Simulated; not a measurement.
# K on Ta(110): change of the work function, part 2 of 4

How does K on the shortbridge site change the work function of Ta(110) as the layer fills?

Plane-wave DFT, PBE-D3(BJ), built-in PAW (the session's first sound run).

So far, work function, upper face (eV): step 2 (the clean slab) 4.76.

## 3. Adsorbate added, coverage 0.25 ML

System of this step: KTa16 (K/Ta(110)). The cell holds 17 atoms: 16 Ta and 1 K. Its edges and angles: a = 5.733 Å, b = 5.733 Å, c = 28.525 Å, α = 90.0°, β = 90.0°, γ = 70.5°. Vacuum lies along c.

The clean slab as it ended is repeated in the plane and the adsorbate is set on one face; the cell's size fixes the coverage, and the k-mesh shrinks with it to keep the sampling density about even. Adsorbate and upper layers relax, since the dipole depends on the height.

Contents of input.yaml:

```yaml
crystal:
  lattice:
    - [4.6810468914, -3.31, 0.0]
    - [4.6810468914, 3.31, 0.0]
    - [0.0, 0.0, 28.5250081404]
  atoms:
    - { symbol: Ta, position: [0.0, 0.0, 0.3155126181] }
    - { symbol: Ta, position: [0.25, 0.25, 0.3975642493] }
    - { symbol: Ta, position: [0.0, 0.0, 0.4785049279] }
    - { symbol: Ta, position: [0.25, 0.25, 0.5567111267] }
    - { symbol: Ta, position: [0.0, 0.5, 0.3155126181] }
    - { symbol: Ta, position: [0.25, 0.75, 0.3975642493] }
    - { symbol: Ta, position: [0.0, 0.5, 0.4785049279] }
    - { symbol: Ta, position: [0.25, 0.75, 0.5567111267] }
    - { symbol: Ta, position: [0.5, 0.0, 0.3155126181] }
    - { symbol: Ta, position: [0.75, 0.25, 0.3975642493] }
    - { symbol: Ta, position: [0.5, 0.0, 0.4785049279] }
    - { symbol: Ta, position: [0.75, 0.25, 0.5567111267] }
    - { symbol: Ta, position: [0.5, 0.5, 0.3155126181] }
    - { symbol: Ta, position: [0.75, 0.75, 0.3975642493] }
    - { symbol: Ta, position: [0.5, 0.5, 0.4785049279] }
    - { symbol: Ta, position: [0.75, 0.75, 0.5567111267] }
    - { symbol: K, position: [0.0, 0.25, 0.6844873819] }
kpoints:
  mp_grid: { grid: [6, 6, 1] }
hamiltonian:
  xc: pbe
  dispersion: d3bj
scf:
  occupations: { method: fermi_dirac, width: 0.1 }
  convergence: { dr2_threshold: 1.0e-08 }
efield:
  axis: 3
  dipole_correction: true
  ramp_position: 0.97
  ramp_width: 0.06
relax:
  f_tol: 0.02
  max_steps: 60
  constraints: [{ sites: [0, 1, 4, 5, 8, 9, 12, 13] }]
output:
  bader: true
  dos: { projected: true, e_range: [-8, 4] }
  write_potential: true
  write_density: true
  volumetric_format: npy
  elf: true
```

The run is started by

```bash
$ dft run input.yaml --threads 4 --pin off --max-ram 6144MiB --backend cpu --events-out ev --progress --plain --runs-dir out
```

Numbers of over 12 decimals in the logs are rounded to 6 here.

What it wrote:

```text
[...]
Crystal: 17 atoms, lattice volume = 883.948 Å³
Basis set: ecut = 420 eV, 17347 PW (Γ), exchange–correlation on 80×80×384 points (8 copies of the dense FFT grid, shifted against one another)
Bands: 131, of which v1, the nominal top of the filled ones, is band 109 counted from 1 (108 counted from 0)
Symmetry: 2 space group operations
[...]
k-points: 20 of 36
[...]
SCF iter   1: F=—  HF=-160454.007340 eV  |F-HF|=—  |Δ(HF+E_count)|=         —  Δρ=7.17e-3  dr2=2.64e1  ethr=1.77e-3  p=0.691 e·Å  D=1.41e-1 V/Å  ΔV_dip=-4.04 eV  dr2_dipole=2.10e1  V_vac-E_F(+/−)=1.08/5.12 eV  ⟨swp⟩=14.4  Hψ=14891  notcnv=0  defer=1
[...]
SCF iter  12: F=-160453.628055 eV  HF=-160453.628055 eV  |F-HF|=1.43e-9  |Δ(HF+E_count)|=   4.54e-9  Δρ=2.22e-7  dr2=1.82e-9  ethr=4.61e-12  p=0.501 e·Å  D=1.02e-1 V/Å  ΔV_dip=-2.92 eV  dr2_dipole=2.12e-10  V_vac-E_F(+/−)=1.87/4.79 eV  ⟨swp⟩=10.6  Hψ=17515  notcnv=0
SCF 1 converged in 12 iterations: F = -160453.628055 eV  dr2 = 1.82e-9
[...]
relax step   1: F+E_penalty+E_count = -160453.62805532 eV  Δ(F+E_penalty+E_count) = +0.000e0 eV  max|allowed force component| = 6.070e-1 eV/Å  Δτ_max = 0.0000 Å  (12 SCF iters, accepted)
[...]
SCF iter  10: F=-160453.675038 eV  HF=-160453.675038 eV  |F-HF|=7.25e-9  |Δ(HF+E_count)|=   6.04e-8  Δρ=6.31e-7  dr2=8.17e-9  ethr=4.61e-12  p=0.523 e·Å  D=1.07e-1 V/Å  ΔV_dip=-3.06 eV  dr2_dipole=7.99e-11  V_vac-E_F(+/−)=1.73/4.79 eV  ⟨swp⟩=14.4  Hψ=20794  notcnv=0
SCF 2 converged in 10 iterations: F = -160453.675038 eV  dr2 = 8.17e-9
relax step   2: F+E_penalty+E_count = -160453.67503829 eV  Δ(F+E_penalty+E_count) = -4.698e-2 eV  max|allowed force component| = 5.711e-1 eV/Å  Δτ_max = 0.1111 Å  (10 SCF iters, accepted)
[...]
SCF iter   1: F=—  HF=-160453.801749 eV  |F-HF|=—  |Δ(HF+E_count)|=         —  Δρ=1.78e-3  dr2=2.85e-1  ethr=1.07e-4  p=0.523 e·Å  D=1.07e-1 V/Å  ΔV_dip=-3.06 eV  dr2_dipole=3.69e-2  V_vac-E_F(+/−)=1.74/4.80 eV  ⟨swp⟩=2.0  Hψ=8190  notcnv=0  defer=1
[...]
eigensolver tolerance schedule calibrated: the retry pair's looser diagonalisation under-reported the residual by θ = 0.18 (0.13/decade); ethr = c·dr2/N_el runs at the constant in force after the calibration composes with the one it found (an armed cap, an earlier calibration), c = 6.3e-2
[...]
SCF iter   2: F=—  HF=-160453.790738 eV  |F-HF|=—  |Δ(HF+E_count)|=   1.10e-2  Δρ=6.71e-4  dr2=8.59e-3  ethr=8.26e-5  p=0.548 e·Å  D=1.12e-1 V/Å  ΔV_dip=-3.20 eV  dr2_dipole=1.44e-3  V_vac-E_F(+/−)=1.59/4.79 eV  ⟨swp⟩=2.4  Hψ=3919  notcnv=0  defer=1
[...]
SCF iter   9: F=-160453.790548 eV  HF=-160453.790548 eV  |F-HF|=4.37e-10  |Δ(HF+E_count)|=   1.32e-8  Δρ=4.69e-7  dr2=5.98e-9  ethr=2.90e-12  p=0.552 e·Å  D=1.13e-1 V/Å  ΔV_dip=-3.22 eV  dr2_dipole=6.41e-10  V_vac-E_F(+/−)=1.56/4.79 eV  ⟨swp⟩=13.3  Hψ=19939  notcnv=0
SCF 3 converged in 9 iterations: F = -160453.790548 eV  dr2 = 5.98e-9
relax step   3: F+E_penalty+E_count = -160453.79054805 eV  Δ(F+E_penalty+E_count) = -1.155e-1 eV  max|allowed force component| = 3.494e-1 eV/Å  Δτ_max = 0.1966 Å  (9 SCF iters, accepted)
[...]
relax step   4: F+E_penalty+E_count = -160453.83544077 eV  Δ(F+E_penalty+E_count) = -4.489e-2 eV  max|allowed force component| = 6.510e-2 eV/Å  Δτ_max = 0.1943 Å  (8 SCF iters, accepted)
[...]
relax step   5: F+E_penalty+E_count = -160453.83791178 eV  Δ(F+E_penalty+E_count) = -2.471e-3 eV  max|allowed force component| = 2.133e-2 eV/Å  Δτ_max = 0.0464 Å  (8 SCF iters, accepted)
SCF iter   1: F=—  HF=-160453.838225 eV  |F-HF|=—  |Δ(HF+E_count)|=         —  Δρ=2.03e-4  dr2=2.83e-3  ethr=7.71e-6  p=0.573 e·Å  D=1.17e-1 V/Å  ΔV_dip=-3.34 eV  dr2_dipole=3.00e-4  V_vac-E_F(+/−)=1.45/4.79 eV  ⟨swp⟩=2.0  Hψ=3935  notcnv=0
[...]
SCF iter   6: F=-160453.838099 eV  HF=-160453.838099 eV  |F-HF|=5.18e-9  |Δ(HF+E_count)|=   6.06e-8  Δρ=6.52e-7  dr2=6.92e-9  ethr=4.61e-12  p=0.573 e·Å  D=1.17e-1 V/Å  ΔV_dip=-3.34 eV  dr2_dipole=1.02e-9  V_vac-E_F(+/−)=1.45/4.79 eV  ⟨swp⟩=11.8  Hψ=19693  notcnv=0
SCF 6 converged in 6 iterations: F = -160453.838099 eV  dr2 = 6.92e-9
relax step   6: F+E_penalty+E_count = -160453.83809945 eV  Δ(F+E_penalty+E_count) = -1.877e-4 eV  max|allowed force component| = 5.563e-3 eV/Å  Δτ_max = 0.0052 Å  (6 SCF iters, accepted)
NSCF: frozen V_eff on 20 k-points
[...]
WARN: The output density's exchange-correlation potential varies sharply where the density is thin. Do not read a vacuum level from v_tot or v_xc, or from such a field of the output density. On a cell that repeats whose density bears no net charge and no dipole along the vacuum's axis use v_es (v_loc + v_h of the components); under efield.dipole_correction with no amplitude use v_es + v_field, which holds any externa [...]
SCF converged after 6 iterations
Free energy (F): -160453.838099 eV
[...]
Internal energy: -160453.105994 eV  (E = F + TS)
E sigma→0 (E₀):  -160453.472046 eV
Entropy (-TS):   -0.732106 eV (-43.065 meV/atom)
Fermi energy:    4.492712 eV
Dipole field:    D = 0.117223 V/Å  (p = 0.572637 e·Å, saw-weighted, corrected)
Work function:   Φ+ = 1.4482 eV   Φ− = 4.7920 eV
[...]
--- Forces (eV/Å), atoms counted from 1 ---
  atom   1  Ta    -0.00068519     0.01128455     0.55467149
  atom   2  Ta     0.00301368     0.00541398    -0.55769582
  atom   3  Ta    -0.00556291    -0.00184985     0.00107546
  atom   4  Ta     0.00441462    -0.00007878    -0.00339103
  atom   5  Ta     0.00068519    -0.01128455     0.55467149
  atom   6  Ta     0.00601115     0.00675570    -0.53863162
  atom   7  Ta     0.00556291     0.00184985     0.00107546
  atom   8  Ta    -0.00234878     0.00123413     0.00263026
  atom   9  Ta     0.00166634     0.01058487     0.54104126
  atom  10  Ta    -0.00301368    -0.00541398    -0.55769582
  atom  11  Ta    -0.00506618    -0.00234632    -0.00001466
  atom  12  Ta    -0.00441462     0.00007878    -0.00339103
  atom  13  Ta    -0.00166634    -0.01058487     0.54104126
  atom  14  Ta    -0.00601115    -0.00675570    -0.53863162
  atom  15  Ta     0.00506618     0.00234632    -0.00001466
  atom  16  Ta     0.00234878    -0.00123413     0.00263026
  atom  17  K     -0.00000000    -0.00000000     0.00058997
  max |Σ_I F_I| component: 3.93e-5 eV/Å
--- Band table (eV; the first three rows and the last of 20) ---
  k-point 0: bands = [... 105 lower, 4.6323, 4.7269, 4.8971, 4.9418, 5.1090, 5.4365, 5.5880, 5.5928, ... 18 higher]
  k-point 1: bands = [... 105 lower, 4.4328, 4.5648, 4.8361, 4.8877, 5.0187, 5.1559, 5.1727, 5.2909, ... 18 higher]
  k-point 2: bands = [... 105 lower, 4.2111, 4.2993, 4.3140, 4.3272, 4.4429, 4.5222, 4.5733, 4.6700, ... 18 higher]
  k-point 19: bands = [... 105 lower, 4.4722, 4.6206, 4.6266, 4.6479, 4.6495, 4.6912, 4.6948, 4.9101, ... 18 higher]
--- Relaxed structure (6 steps of the walk, 6 accepted, 0 SCFs on fresh bases) ---
  F+E_penalty+E_count = -160453.83809945 eV   max|allowed force component| = 5.563e-3 eV/Å
  atoms:
    - { symbol: Ta, position: [0.0, 0.0, 0.3155126181] }
    - { symbol: Ta, position: [0.250000, 0.250000, 0.3975642493] }
    - { symbol: Ta, position: [0.00130761, -0.00100306, 0.478359] }
    - { symbol: Ta, position: [0.250683, 0.250430, 0.556215] }
    - { symbol: Ta, position: [-2.7755575615628914e-17, 0.5, 0.3155126181] }
    - { symbol: Ta, position: [0.25, 0.750000, 0.3975642493] }
    - { symbol: Ta, position: [-0.00130761, 0.501003, 0.478359] }
    - { symbol: Ta, position: [0.249401, 0.751022, 0.558590] }
    - { symbol: Ta, position: [0.5, -2.7755575615628914e-17, 0.3155126181] }
    - { symbol: Ta, position: [0.750000, 0.25, 0.3975642493] }
    - { symbol: Ta, position: [0.501425, -0.00107599, 0.478322] }
    - { symbol: Ta, position: [0.749317, 0.249570, 0.556215] }
    - { symbol: Ta, position: [0.500000, 0.500000, 0.3155126181] }
    - { symbol: Ta, position: [0.750000, 0.750000, 0.3975642493] }
    - { symbol: Ta, position: [0.498575, 0.501076, 0.478322] }
    - { symbol: Ta, position: [0.750599, 0.748978, 0.558590] }
    - { symbol: K, position: [-1.3877787807814457e-17, 0.25, 0.666615] }
--- Bader charges: 17 sites ---
  site symbol  charge [e]  shift [e]
     0     Ta     -0.1069     0.0000
     1     Ta      0.1026     0.0000
     2     Ta      0.1018     0.0000
     3     Ta     -0.2789     0.0000
     4     Ta     -0.1069     0.0000
     5     Ta      0.1071     0.0000
     6     Ta      0.1018     0.0000
     7     Ta     -0.2427     0.0000
     8     Ta     -0.1072     0.0000
     9     Ta      0.1027     0.0000
    10     Ta      0.1034     0.0000
    11     Ta     -0.2789     0.0000
    12     Ta     -0.1072     0.0000
    13     Ta      0.1071     0.0000
    14     Ta      0.1033     0.0000
    15     Ta     -0.2427     0.0000
    16      K      0.6416     0.0000
  estimated error of the sums over rays = 7.3e-4 e
```

Elapsed: 14 min, on 4 threads of Arm Neoverse N1, shared host; peak memory 3.8 GiB.

The steps of the relaxation:

| step | energy less that of the first step (eV) | largest force component (eV/Å) |
| --- | --- | --- |
| 1 | 0.0000 | 0.6070 |
| 2 | -0.0470 | 0.5711 |
| 3 | -0.1625 | 0.3494 |
| 4 | -0.2074 | 0.0651 |
| 5 | -0.2099 | 0.0213 |
| 6 | -0.2100 | 0.0056 |

Forces are held to the 2 operations that the run works with; a distortion that breaks them can't arise in this run.

The atoms that moved most (Å):

```csv
atom,dx,dy,dz,length
K17,0.000,0.000,-0.510,0.510
Ta16,-0.002,-0.005,0.054,0.054
Ta8,0.002,0.005,0.054,0.054
Ta12,-0.005,0.001,-0.014,0.015
Ta4,0.005,-0.001,-0.014,0.015
Ta11,0.002,-0.008,-0.005,0.010
Ta15,-0.002,0.008,-0.005,0.010
Ta7,-0.001,0.008,-0.004,0.009
```

Final coordinates:

```xyz
17
Lattice="4.6810 -3.3100 0.0000 4.6810 3.3100 0.0000 0.0000 0.0000 28.5250" Properties=species:S:1:pos:R:3
Ta    0.0000    0.0000    9.0000
Ta    2.3405    0.0000   11.3405
Ta    0.0014   -0.0076   13.6452
Ta    2.3457   -0.0008   15.8660
Ta    2.3405    1.6550    9.0000
Ta    4.6810    1.6550   11.3405
Ta    2.3391    1.6626   13.6452
Ta    4.6830    1.6604   15.9338
Ta    2.3405   -1.6550    9.0000
Ta    4.6810   -1.6550   11.3405
Ta    2.3422   -1.6633   13.6441
Ta    4.6758   -1.6542   15.8660
Ta    4.6810    0.0000    9.0000
Ta    7.0216    0.0000   11.3405
Ta    4.6794    0.0083   13.6441
Ta    7.0196   -0.0054   15.9338
K     1.1703    0.8275   19.0152
```

Numbers from this step:

| Item | Value |
| --- | --- |
| energy at zero smearing | -160453.4720 eV |
| work function, upper face | 1.448 eV |
| work function, lower face | 4.792 eV |
| dipole along the normal | 0.5726 e·Å |
| step between the vacuum levels | -3.344 eV |

Running mean over 2.341 Å of the planar mean; the ramp of the sawtooth is left out. The electron's electrostatic potential energy less the Fermi level by z:

```csv
z (Å),electron's electrostatic potential energy less the Fermi level (eV)
4,4.79
5,4.77
6,4.60
7,2.95
8,-5.20
9,-10.1
10,-10.0
11,-9.98
12,-10.2
13,-10.2
14,-10.3
15,-10.8
16,-10.0
17,-4.59
18,0.751
19,0.0217
20,0.0757
21,1.14
22,1.37
23,1.42
24,1.44
25,1.45
```

The density of states has structure finer than the step of the table below, so its rows give means over 0.25 eV, whole bins alone (the curve runs from -8 to 1.92 eV). Peaks (eV: height): -1.500: 54.4, -1.440: 39.3, -1.230: 45.5, -1.140: 34.8, -1.050: 33.8, -0.810: 30.3, -0.330: 32.5.

The density of states by energy, zero at the Fermi level; means over each step:

```csv
energy (eV),density of states (states/eV a cell)
-7.75,0
-7.50,0.246
-7.25,0.893
-7.00,0.868
-6.75,0.943
-6.50,0.943
-6.25,1.66
-6.00,2.32
-5.75,2.35
-5.50,2.45
-5.25,1.49
-5.00,3.41
-4.75,4.51
-4.50,4.92
-4.25,7.36
-4.00,10.0
-3.75,11.1
-3.50,10.2
-3.25,14.8
-3.00,18.4
-2.75,14.2
-2.50,10.8
-2.25,9.47
-2.00,7.97
-1.75,7.24
-1.50,33.4
-1.25,31.9
-1.00,25.8
-0.75,24.9
-0.50,22.9
-0.25,26.7
0.00,22.6
0.25,18.5
0.50,11.9
0.75,14.9
1.00,13.4
1.25,12.3
1.50,11.7
1.75,13.4
```

Projected DOS per atom over height of the atomic layer and energy from the Fermi level. Layers: Ta4 Ta4 Ta4 Ta4 K from below.

Ten even steps from '0' (0.00 states/eV) to '9' (2.05 states/eV), each cell a mean:
```
42241
32242
42244
42242
75571
96560
86592
89991
21220
33230
44430
34540
23320
13320
11110
00000
00000
00000
00000
00000
00000
00000
```
Columns: height of the atomic layer (Å) from 9 to 19.0 (not evenly spaced); rows upwards: energy from the Fermi level (eV) from -7.96 to 1.95.

ELF in the ca plane at fractional y = 0.250, with atoms of Ta and K within 0.2 Å of it. It is the smooth field of the valence electrons, not physical close to the nuclei.

Ten even steps from '0' (0.00) to '9' (0.87), each cell a mean:
```
45532223554334553333341179899840000110000000
45325663344334533665221049999620000100000000
54247676245445436667411014675200000000000000
55266147335456437327611100111000000000000000
54247676245445436667411210000000000000000000
45324653354334533665212332100000000000000000
45532233554334553332334443211110000000000000
45543334654334554333344443221110000000000000
45423432454334543443223332110000000000000000
44336774245345425777312221000000000000000000
54257357335445437437611100000000000000000000
55257357335445437437611001342100000000000000
44237774245345425776311027997410000100000000
45422432454334542343231169999730000110000000
45543334664334554333451289789840000110000000
```
Columns run along c (16.0 Å, from fractional 0.33 to 0.89 of the cell), rows up along a (5.7 Å). Atoms in or near the plane, at fractional coordinates: Ta at (0.40, 0.25), Ta at (0.56, 0.25), Ta at (0.40, 0.75), Ta at (0.56, 0.75), K at (0.67, 0.00).

Valence density in the ca plane at fractional y = 0.250, with atoms of Ta and K within 0.2 Å of it. It is the smooth field of the valence electrons, not physical close to the nuclei.

Values in e/Å³, 8 rows by 16 columns, each cell a mean:
```
0.3 0.6 0.7 0.3 0.3 0.3 0.9 0.3 0.2 2.4 1.1 0.0 0.0 0.0 0.0 0.0
0.3 2.6 3.0 0.3 0.2 0.7 3.8 1.3 0.1 0.2 0.1 0.0 0.0 0.0 0.0 0.0
0.3 2.1 2.5 0.3 0.3 0.6 3.3 1.0 0.0 0.0 0.0 0.0 0.0 0.0 0.0 0.0
0.3 0.4 0.4 0.3 0.3 0.3 0.5 0.2 0.0 0.0 0.0 0.0 0.0 0.0 0.0 0.0
0.3 0.6 0.7 0.3 0.3 0.3 1.0 0.3 0.0 0.0 0.0 0.0 0.0 0.0 0.0 0.0
0.3 2.6 3.1 0.3 0.2 0.7 3.9 1.3 0.1 0.0 0.0 0.0 0.0 0.0 0.0 0.0
0.3 2.1 2.5 0.3 0.3 0.6 3.3 1.0 0.1 0.6 0.3 0.0 0.0 0.0 0.0 0.0
0.3 0.4 0.4 0.3 0.3 0.3 0.5 0.2 0.2 3.0 1.5 0.0 0.0 0.0 0.0 0.0
```
Columns run along c (16.0 Å, from fractional 0.33 to 0.89 of the cell), rows up along a (5.7 Å). Atoms in or near the plane, at fractional coordinates: Ta at (0.40, 0.25), Ta at (0.56, 0.25), Ta at (0.40, 0.75), Ta at (0.56, 0.75), K at (0.67, 0.00).

Electrostatic potential energy in the ca plane at fractional y = 0.250, with atoms of Ta and K within 0.2 Å of it. With pseudopotentials it is smooth inside the atoms' cores, unlike the true potential.

Values in eV, 8 rows by 16 columns, each cell a mean:
```
  4  -6  -8   4   3   3 -11   0   2 -29 -13   5   6   7   7   7
  3 -34 -41   2   5  -6 -51 -17   5   0   2   6   6   7   7   7
  4 -28 -34   3   5  -4 -43 -13   7   7   6   6   7   7   7   7
  4   0  -2   5   2   4  -4   3   8   8   7   7   7   7   7   7
  4  -6  -8   4   3   3 -12   0   7   7   7   7   7   7   7   7
  3 -35 -41   2   5  -7 -51 -18   6   6   5   6   7   7   7   7
  4 -28 -34   3   5  -4 -43 -13   4  -5   0   5   6   7   7   7
  4  -1  -2   5   2   4  -4   3   1 -37 -18   4   6   7   7   7
```
Columns run along c (16.0 Å, from fractional 0.33 to 0.89 of the cell; values clipped at the 3rd and 97th percentile), rows up along a (5.7 Å). Atoms in or near the plane, at fractional coordinates: Ta at (0.40, 0.25), Ta at (0.56, 0.25), Ta at (0.40, 0.75), Ta at (0.56, 0.75), K at (0.67, 0.00).

The relaxation took 6 steps and lowered the energy by 0.21 eV; the largest force on the free atoms ends at 0.0056 eV/Å.

By hand: a sheet of dipoles makes a step −p/(ε₀A) in the electron's potential. With e/ε₀ = 180.95 V·Å, p = 0.5726 e·Å and A = 30.99 Å², that is −180.95 × (0.5726) / 30.99 = -3.344 eV, and the two vacuum levels of the run differ by -3.344 eV.

The covered face has 1.45 eV, -3.31 eV against the clean one; the bare back face has moved by -0.03 eV, a measure of how thin the slab is.

(Continued in part 3 of 4.)

[Logs are printed without paths, hosts, clocks, repeated set-up lines and the standing remarks that a program may print on its own settings, such as how far it seeks lower states.]

[Hosts, paths, dates, database ids (printed as entryN), source tags and the programs' standing remarks are cut or masked in the printed files.]

[Maps of the electrostatic potential energy from the program leave out the sawtooth potential of an applied field or a dipole correction, so their vacuum need not be flat; planar profiles and work functions include it.]

[The density of states shown here was stored with 400 of the rows of the run's finer table, so its peaks can read low, often by over a quarter, or be missed, and its means over a window can be off by a tenth or more.]
